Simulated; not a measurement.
# 1T-ZnCl2 monolayer in a perpendicular field, part 2 of 2

Wanted: the out-of-plane response of the 1T-ZnCl2 monolayer. A positive field points along +c.

Plane-wave DFT, PBE-D3(BJ), built-in PAW (set soft_1); PAW set soft_1.

So far. Step 2 (Relaxing the slab): The lattice constant a goes from 3.064 to 3.557 Å.

**3. Single point, field 0**

A sawtooth potential applies the field, turning back in the middle of the vacuum. With the dipole correction the typed value is the field outside the slab. The induced dipole is small, so the SCF threshold is tight.

The cell differs from the one that the last finished run ended in (c 36.212 → 20.754 Å).

input.yaml

```yaml
crystal:
  lattice:
    - [3.5571971903, 0.0, 0.0]
    - [-1.7785985952, 3.0806231331, 0.0]
    - [0.0, 0.0, 20.7538823077]
  atoms:
    - { symbol: Cl, position: [0.6666666667, 0.3333333333, 0.4336538035] }
    - { symbol: Zn, position: [0.0, 0.0, 0.5] }
    - { symbol: Cl, position: [0.3333333333, 0.6666666667, 0.5663461965] }
kpoints:
  mp_grid: { grid: [18, 18, 1] }
  band_path:
    path: [[0, 0, 0], [0.5, 0, 0], [0.33333333, 0.33333333, 0], [0, 0, 0]]
    npoints: 16
hamiltonian:
  xc: pbe
  dispersion: d3bj
  pseudopotentials: { kind: paw, paw: { folder: soft_1 } }
scf:
  occupations: { method: fermi_dirac, width: 0.02585 }
  convergence: { dr2_threshold: 1.0e-10 }
efield:
  axis: 3
  dipole_correction: true
  ramp_position: 0.97
  ramp_width: 0.06
  amplitude: 0
output:
  dos: { projected: true, e_range: [-6, 5] }
  write_potential: true
  write_density: true
  volumetric_format: npy
  elf: true
```

Launch:

```sh
$ dft run input.yaml --threads 2 --pin off --max-ram 3072MiB --backend cpu --events-out ev --progress --plain --runs-dir out
```

Numbers of over 12 decimals in the logs are rounded to 6 here.

The log of the run:

```text
[...]
Crystal: 3 atoms, lattice volume = 227.429 Å³
Basis set: ecut = 420 eV, 4371 PW (Γ)
Bands: 17, of which v1, the nominal top of the filled ones, is band 13 counted from 1 (12 counted from 0)
Symmetry: 6 space group operations
k-points: 37 of 324 (time reversal used)
[...]
SCF iter   1: F=—  HF=-5482.326892 eV  |F-HF|=—  |Δ(HF+E_count)|=         —  Δρ=1.90e-2  dr2=1.65e0  ethr=3.10e-3  p=-0.000 e·Å  D=-7.25e-16 V/Å  ΔV_dip=0.00 eV  dr2_dipole=9.59e-10  V_vac-E_F(+/−)=5.32/5.32 eV  ⟨swp⟩=10.9  Hψ=5189  notcnv=0
efield: sawtooth ramp at fractional position 0.9700 (set: `efield.ramp_position`, or a place that a band, a saddle search or an elastic batch's reference lends), width 0.0600; the density the first Hamiltonian is built on has a dipole p = -0.000 e·Å; the dipole correction subtracts the counter field D = -7.25e-16 V/Å, which shifts the + side's vacuum level by +0.00 eV against the − side's; the planar-averaged density in the ramp window peaks in size at 3.0e-6 e/Å³
[...]
SCF iter   2: F=—  HF=-5481.928843 eV  |F-HF|=—  |Δ(HF+E_count)|=   3.98e-1  Δρ=1.54e-2  dr2=4.21e-1  ethr=3.10e-3  p=-0.000 e·Å  D=-1.95e-5 V/Å  ΔV_dip=0.00 eV  dr2_dipole=5.20e-9  V_vac-E_F(+/−)=5.88/5.88 eV  ⟨swp⟩=3.7  Hψ=1719  notcnv=0
[...]
SCF iter  12: F=-5481.817420 eV  HF=-5481.817420 eV  |F-HF|=1.18e-11  |Δ(HF+E_count)|=  5.64e-11  Δρ=6.26e-8  dr2=1.04e-11  ethr=1.00e-12  p=-0.000 e·Å  D=-2.58e-7 V/Å  ΔV_dip=0.00 eV  dr2_dipole=3.76e-13  V_vac-E_F(+/−)=5.49/5.49 eV  ⟨swp⟩=3.7  Hψ=1705  notcnv=0
SCF 1 converged in 12 iterations: F = -5481.817420 eV  dr2 = 1.04e-11
[...]
NSCF: frozen V_eff on 49 k-points
efield: sawtooth ramp at fractional position 0.9700 (kept from the solve that this one continues, or follows in the run), width 0.0600; the density the first Hamiltonian is built on has a dipole p = -0.000 e·Å; the dipole correction subtracts the counter field D = -2.58e-7 V/Å, which shifts the + side's vacuum level by +0.00 eV against the − side's; the planar-averaged density in the ramp window peaks in size at 3.0e-6 e/Å³
WARN: The output density's exchange-correlation potential varies sharply where the density is thin. Do not read a vacuum level from v_tot or v_xc, or from such a field of the output density. On a cell that repeats whose density bears no net charge and no dipole along the vacuum's axis use v_es (v_loc + v_h of the components); under efield.dipole_correction with no amplitude use v_es + v_field, which holds any externa [...]
SCF converged after 12 iterations
Free energy (F): -5481.817420 eV
[...]
Internal energy: -5481.817420 eV  (E = F + TS)
E sigma→0 (E₀):  -5481.817420 eV
Fermi energy:    -2.439790 eV
Dipole field:    D = 0.000001 V/Å  (p = 0.000001 e·Å, saw-weighted, corrected)
Work function:   Φ+ = 5.4914 eV   Φ− = 5.4914 eV
Levels:          The Fermi level and band energies are counted from a zero that moves with the ramp; work functions are not
[...]
--- Band table (eV; the first three rows and the last of 37) ---
  k-point 0: bands = [... 9 lower, -5.1964, -5.1964, -4.7626, -4.7626, -0.1976, 1.8114, 2.7757, 2.7942]
  k-point 1: bands = [... 9 lower, -5.3255, -5.2404, -4.8499, -4.7605, -0.0892, 1.9481, 2.8199, 2.8213]
  k-point 2: bands = [... 9 lower, -5.4979, -5.3588, -5.0923, -4.7611, 0.1799, 2.2901, 2.8822, 2.9561]
  k-point 36: bands = [... 9 lower, -7.2636, -6.9601, -5.2256, -5.2256, 0.6680, 4.0895, 4.0895, 5.6792]
```

Elapsed: 14 s, on 2 threads of Arm Neoverse V1, shared host; peak memory 0.47 GiB.

Reading the cycles: dr2 is the Hartree energy of the density residual (eV), the measure of convergence; HF is the Harris–Foulkes estimate of the energy, which meets the free energy F at convergence.

This step gave:

* gap on the k-mesh: 4.563 eV
* dipole along the normal: 6.48e-7 e·Å
* gap along the path: 4.562 eV
* smallest direct gap along the path: 4.565 eV
* ionisation energy, upper face: 7.812 eV
* electron affinity, upper face: 3.249 eV
* gap, the smaller of path and mesh: 4.562 eV

Running mean over a fixed 2.7 Å (it still follows the layers) of the planar mean; the ramp of the sawtooth is left out. Electron's electrostatic potential energy less the Fermi level against z:

z (Å), electron's electrostatic potential energy less the Fermi level (eV) and a bar from the least value:
```
     2.88       5.49 ##############################
     3.31       5.49 ##############################
     3.75       5.49 ##############################
     4.04       5.49 ##############################
     4.47       5.49 ##############################
     4.90       5.49 ##############################
     5.33       5.49 ##############################
     5.76       5.48 ##############################
     6.05       5.47 ##############################
     6.49       5.40 ##############################
     6.92       5.08 #############################
     7.35       3.96 ##########################
     7.78       2.23 ######################
     8.22       0.53 #################
     8.50      -0.57 ###############
     8.94      -2.69 #########
     9.37      -4.89 ####
     9.80      -6.10 #
    10.23      -6.41 
    10.52      -6.41 
    10.95      -6.10 #
    11.39      -4.89 ####
    11.82      -2.69 #########
    12.25      -0.57 ###############
    12.54       0.53 #################
    12.97       2.23 ######################
    13.40       3.96 ##########################
    13.84       5.08 #############################
    14.27       5.40 ##############################
    14.70       5.47 ##############################
    14.99       5.48 ##############################
    15.42       5.49 ##############################
    15.85       5.49 ##############################
    16.29       5.49 ##############################
    16.72       5.49 ##############################
    17.01       5.49 ##############################
    17.44       5.49 ##############################
    17.87       5.49 ##############################
```

The density of states has structure finer than the step of the table below, so its rows give means over 0.25 eV, whole bins alone (the curve runs from -6 to 4.23 eV). Peaks (eV: height): -3.900: 7.12, -3.130: 4.24, -3.020: 3.96, -2.770: 9.87, -2.580: 11.8, -2.470: 6.31, 3.070: 7.97.

Table of density of states by energy, zero at the Fermi level of the run, which the smearing sets inside the gap; means over each step:

| energy (eV) | density of states (states/eV a cell) |
| --- | --- |
| -5.75 | 1.86 |
| -5.50 | 2.54 |
| -5.25 | 1.49 |
| -5.00 | 1.91 |
| -4.75 | 1.51 |
| -4.50 | 1.82 |
| -4.25 | 2.41 |
| -4.00 | 4.13 |
| -3.75 | 3.40 |
| -3.50 | 2.09 |
| -3.25 | 2.04 |
| -3.00 | 3.45 |
| -2.75 | 7.21 |
| -2.50 | 6.28 |
| -2.25 | 0.809 |
| -2.00 | 0 |
| -1.75 | 0 |
| -1.50 | 0 |
| -1.25 | 0 |
| -1.00 | 0 |
| -0.75 | 0 |
| -0.50 | 0 |
| -0.25 | 0 |
| 0.00 | 0 |
| 0.25 | 0 |
| 0.50 | 0 |
| 0.75 | 0 |
| 1.00 | 0 |
| 1.25 | 0 |
| 1.50 | 0 |
| 1.75 | 0 |
| 2.00 | 0 |
| 2.25 | 0.119 |
| 2.50 | 1.31 |
| 2.75 | 1.84 |
| 3.00 | 4.07 |
| 3.25 | 0.647 |
| 3.50 | 0 |

Projected DOS per atom over height of the atomic layer and energy from the Fermi level. Layers: Cl Zn Cl from below.

Ten even steps from '_' (0.00 states/eV) to '@' (2.69 states/eV), each cell a mean:
```
______
______
..++..
__--__
______
______
______
______
______
______
______
______
______
______
@@..@@
##__##
--__--
**__**
--__--
::__::
--__--
------
```
Columns: height of the atomic layer (Å) from 9 to 11.8; rows upwards: energy from the Fermi level (eV) from -5.96 to 4.21.

The electronic bands at the labelled points (eV, zero at the Fermi level of the run, which the smearing sets inside the gap):

| point | band 10 | band 11 | band 12 | band 13 | band 14 | band 15 | band 16 | band 17 |
| --- | --- | --- | --- | --- | --- | --- | --- | --- |
| Γ | -2.76 | -2.76 | -2.32 | -2.32 | 2.24 | 4.25 | 5.22 | 5.23 |
| halfway | -3.49 | -3.38 | -2.85 | -2.37 | 3.05 | 5.01 | 5.95 | 6.19 |
| M | -3.92 | -3.89 | -2.65 | -2.45 | 2.36 | 5.07 | 6.69 | 6.97 |
| halfway | -4.41 | -4.00 | -2.79 | -2.63 | 2.81 | 5.87 | 6.80 | 7.33 |
| K | -4.82 | -4.52 | -2.79 | -2.79 | 3.11 | 6.53 | 6.53 | 8.12 |
| halfway | -4.15 | -3.23 | -2.81 | -2.62 | 3.20 | 5.67 | 5.80 | 6.64 |
| Γ | -2.76 | -2.76 | -2.32 | -2.32 | 2.24 | 4.25 | 5.22 | 5.23 |

Electrostatic potential energy in the ca plane at fractional y = 0.000, with atoms of Zn within 0.2 Å of it. With pseudopotentials it is smooth inside the atoms' cores, unlike the true potential.

Values in eV, 5 rows by 16 columns, each cell a mean:
```
  3   3   3   3   3   3   2  -1 -28 -22   0   3   3   3   3   3
  3   3   3   3   3   3   2  -1  -5  -4  -1   2   3   3   3   3
  3   3   3   3   3   3   2  -3  -1  -1  -2   2   3   3   3   3
  3   3   3   3   3   3   2  -1 -10  -7   0   3   3   3   3   3
  3   3   3   3   3   3   2  -2 -31 -26   0   3   3   3   3   3
```
Columns run along c (16.0 Å, from fractional 0.08 to 0.85 of the cell; values clipped at the 3rd and 97th percentile), rows up along a (3.6 Å). Atoms in or near the plane, at fractional coordinates: Zn at (0.50, 0.00).

Valence density in the ca plane at fractional y = 0.000, with atoms of Zn within 0.2 Å of it. It is the smooth field of the valence electrons, not physical close to the nuclei.

Ten steps, logarithmic in the rise over the least value, from '0' (0 e/Å³) to '9' (33 e/Å³), each cell a mean:
```
00000000000000000000002686200000000000000000
00000000000000000000001232100000000000000000
00000000000000000000111111111000000000000000
00000000000000000001111000111100000000000000
00000000000000000001111000111100000000000000
00000000000000000001111000111100000000000000
00000000000000000000011111110000000000000000
00000000000000000000002464200000000000000000
00000000000000000000013897300000000000000000
```
Columns run along c (16.0 Å, from fractional 0.08 to 0.85 of the cell), rows up along a (3.6 Å). Atoms in or near the plane, at fractional coordinates: Zn at (0.50, 0.00).

ELF in the ca plane at fractional y = 0.000, with atoms of Zn within 0.2 Å of it. It is the smooth field of the valence electrons, not physical close to the nuclei.

Ten even steps from '0' (0.00) to '9' (0.79), each cell a mean:
```
00000000000000000000011000110000000000000000
00000000000000000012221111122210000000000000
00000000000000001356763111367652100000000000
00000000000000002589996212699975200000000000
00000000000000013689997212799986310000000000
00000000000000002478985212589864200000000000
00000000000000000134531111235431000000000000
00000000000000000000111000111000000000000000
00000000000000000000011000110000000000000000
```
Columns run along c (16.0 Å, from fractional 0.08 to 0.85 of the cell), rows up along a (3.6 Å). Atoms in or near the plane, at fractional coordinates: Zn at (0.50, 0.00).

The gap is 4.56 eV, with the valence edge 7.81 eV and the conduction edge 3.25 eV under the upper vacuum level.

**4. Single point, field 0.1 V/Å**

Edit input.yaml of step 3 so:

```diff
@@ -24,7 +24,6 @@
   dipole_correction: true
-  ramp_position: 0.97
-  ramp_width: 0.06
-  amplitude: 0
+  ramp_position: 0.9277
+  ramp_width: 0.1446
+  amplitude: 0.1
 output:
-  dos: { projected: true, e_range: [-6, 5] }
   write_potential: true
@@ -32,2 +31 @@
   volumetric_format: npy
-  elf: true
```

The log of the run:

```text
[...]
Crystal: 3 atoms, lattice volume = 227.429 Å³
Basis set: ecut = 420 eV, 4371 PW (Γ)
Bands: 17, of which v1, the nominal top of the filled ones, is band 13 counted from 1 (12 counted from 0)
Symmetry: 6 space group operations
k-points: 37 of 324 (time reversal used)
[...]
--- Band table (eV; the first three rows and the last of 37) ---
  k-point 0: bands = [... 9 lower, -5.1980, -5.1980, -4.7617, -4.7617, -0.1989, 1.8085, 2.4907, 3.0283]
  k-point 1: bands = [... 9 lower, -5.3268, -5.2418, -4.8491, -4.7597, -0.0906, 1.9438, 2.5327, 3.0634]
  k-point 2: bands = [... 9 lower, -5.4977, -5.3600, -5.0917, -4.7605, 0.1786, 2.2769, 2.6590, 3.1510]
  k-point 36: bands = [... 9 lower, -7.2606, -6.9601, -5.2347, -5.2166, 0.6676, 4.0795, 4.0974, 5.6705]
[key lines of the parts left out:]
SCF converged after 11 iterations
Free energy (F): -5481.818632 eV
Fermi energy:    -2.440137 eV
Dipole field:    D = 0.019290 V/Å  (p = 0.024245 e·Å, saw-weighted, corrected)
```

It took 14 s on 2 threads; peak memory 0.45 GiB; 28 s of CPU time.

The dipole is 0.0242 e·Å, and the gap 4.560 eV.

**5. Single point, field -0.1 V/Å**

Edit input.yaml of step 4 so:

```diff
@@ -26,3 +26,3 @@
   ramp_width: 0.1446
-  amplitude: 0.1
+  amplitude: -0.1
 output:
```

The log of the run:

```text
[...]
Crystal: 3 atoms, lattice volume = 227.429 Å³
Basis set: ecut = 420 eV, 4371 PW (Γ)
Bands: 17, of which v1, the nominal top of the filled ones, is band 13 counted from 1 (12 counted from 0)
Symmetry: 6 space group operations
k-points: 37 of 324 (time reversal used)
[...]
--- Band table (eV; the first three rows and the last of 37) ---
  k-point 0: bands = [... 9 lower, -5.1980, -5.1980, -4.7617, -4.7617, -0.1989, 1.8085, 2.4907, 3.0283]
  k-point 1: bands = [... 9 lower, -5.3268, -5.2418, -4.8491, -4.7597, -0.0906, 1.9438, 2.5327, 3.0634]
  k-point 2: bands = [... 9 lower, -5.4977, -5.3600, -5.0917, -4.7605, 0.1786, 2.2769, 2.6590, 3.1510]
  k-point 36: bands = [... 9 lower, -7.2606, -6.9601, -5.2347, -5.2166, 0.6676, 4.0795, 4.0974, 5.6705]
[key lines of the parts left out:]
SCF converged after 11 iterations
Free energy (F): -5481.818632 eV
Fermi energy:    -2.440137 eV
Dipole field:    D = -0.019290 V/Å  (p = -0.024245 e·Å, saw-weighted, corrected)
```

It took 14 s on 2 threads; peak memory 0.45 GiB.

The dipole is -0.0242 e·Å, and the gap 4.560 eV.

**6. Response, atoms held**

This step: plane-wave DFT, PBE-D3(BJ), built-in PAW (set soft_1); response to a field along the normal, atoms held; PAW set soft_1.

The dipoles give the slope, and the difference of two potentials shows where the field is screened.

This step gave:

```
equivalent conductor thickness p/(ε₀AE) : 4.003 Å
distance between the outer atoms        : 2.754 Å
```

The dipole of the cell by applied field:

| applied field (V/Å) | dipole of the cell (e·Å) |
| --- | --- |
| -0.1000 | -0.0242 |
| 0.0000 | 6.5e-7 |
| 0.1000 | 0.0242 |

Local field over the applied field, running mean. From the potentials at -0.1 and 0.1 V/Å; running mean over 2.5 Å. Local field over applied field against z:

| z (Å) | local field over applied field |
| --- | --- |
| 4.5 | 1.000 |
| 5.0 | 0.999 |
| 5.5 | 0.995 |
| 6.0 | 0.984 |
| 6.5 | 0.952 |
| 7.0 | 0.872 |
| 7.5 | 0.735 |
| 8.0 | 0.569 |
| 8.5 | 0.406 |
| 9.0 | 0.285 |
| 9.5 | 0.217 |
| 10.0 | 0.190 |
| 10.5 | 0.185 |
| 11.0 | 0.201 |
| 11.5 | 0.244 |
| 12.0 | 0.338 |
| 12.5 | 0.483 |
| 13.0 | 0.652 |
| 13.5 | 0.808 |
| 14.0 | 0.919 |
| 14.5 | 0.972 |
| 15.0 | 0.991 |
| 15.5 | 0.998 |
| 16.0 | 0.999 |
| 16.5 | 1.000 |

Electrons, planar mean, per unit field. The induced electron density by z:

z (Å), induced electron density (e/Å³ per V/Å) and a bar from the least value:
```
     4.04    0.00000 ###############
     4.32    0.00000 ###############
     4.76    0.00000 ###############
     5.04    0.00000 ###############
     5.48    0.00002 ###############
     5.76    0.00003 ###############
     6.05    0.00007 ###############
     6.49    0.00020 ################
     6.77    0.00040 #################
     7.06    0.00075 ##################
     7.49    0.00177 ######################
     7.78    0.00279 ##########################
     8.22    0.00365 ##############################
     8.50    0.00264 ##########################
     8.79    0.00143 #####################
     9.22    0.00043 #################
     9.51   -0.00062 ############
     9.80   -0.00146 #########
    10.23   -0.00056 #############
    10.52    0.00056 #################
    10.95    0.00146 #####################
    11.24    0.00062 ##################
    11.53   -0.00043 #############
    11.96   -0.00143 #########
    12.25   -0.00264 ####
    12.54   -0.00365 
    12.97   -0.00279 ####
    13.26   -0.00177 ########
    13.69   -0.00075 ############
    13.98   -0.00040 #############
    14.27   -0.00020 ##############
    14.70   -0.00007 ###############
    14.99   -0.00003 ###############
    15.28   -0.00002 ###############
    15.71    0.00000 ###############
    16.00    0.00000 ###############
    16.43    0.00000 ###############
    16.72    0.00000 ###############
```

The smaller of the gaps on the path and on the k-mesh, counted as 0 under 0.03 eV; in a wide-gap layer a fall can come from a state in the tilted vacuum. The gap stays at 4.56 eV for applied field from -0.1 to 0.1 V/Å.

By hand: between -0.1 and 0.1 V/Å the dipole changes by 0.04849 e·Å, a slope of 0.2424 e·Å²/V. A perfect conductor of thickness t has p = ε₀AEt, so t = 180.95 × 0.2424 / 10.958 = 4.00 Å (e/ε₀ = 180.95 V·Å, A in Å²).

The induced dipole is that of a conductor 4.00 Å thick.

**7. What came out**

- gap without field: 4.56 eV
- ionisation energy, upper face: 7.81 eV
- electron affinity, upper face: 3.25 eV
- equivalent conductor thickness, atoms held: 4.00 Å

The induced dipole equals that of a perfect conductor 4.00 Å thick, while the outer atoms lie 2.75 Å apart; an out-of-plane ε follows only once a thickness t is chosen, by 1 − 1/ε = 4.00 Å / t. The gap stays within 0.01 eV of 4.56 eV over the fields run, up to 0.1 V/Å in size. Semilocal functionals give gaps that are too small, and excitons are not included.

[Logs are printed without paths, hosts, clocks, repeated set-up lines and the standing remarks that a program may print on its own settings, such as how far it seeks lower states.]

[Hosts, paths, dates, database ids (printed as entryN), source tags and the programs' standing remarks are cut or masked in the printed files.]

[Maps of the electrostatic potential energy from the program leave out the sawtooth potential of an applied field or a dipole correction, so their vacuum need not be flat; planar profiles and work functions include it.]

[The density of states shown here was stored with 400 of the rows of the run's finer table, so its peaks can read low, often by over a quarter, or be missed, and its means over a window can be off by a tenth or more.]
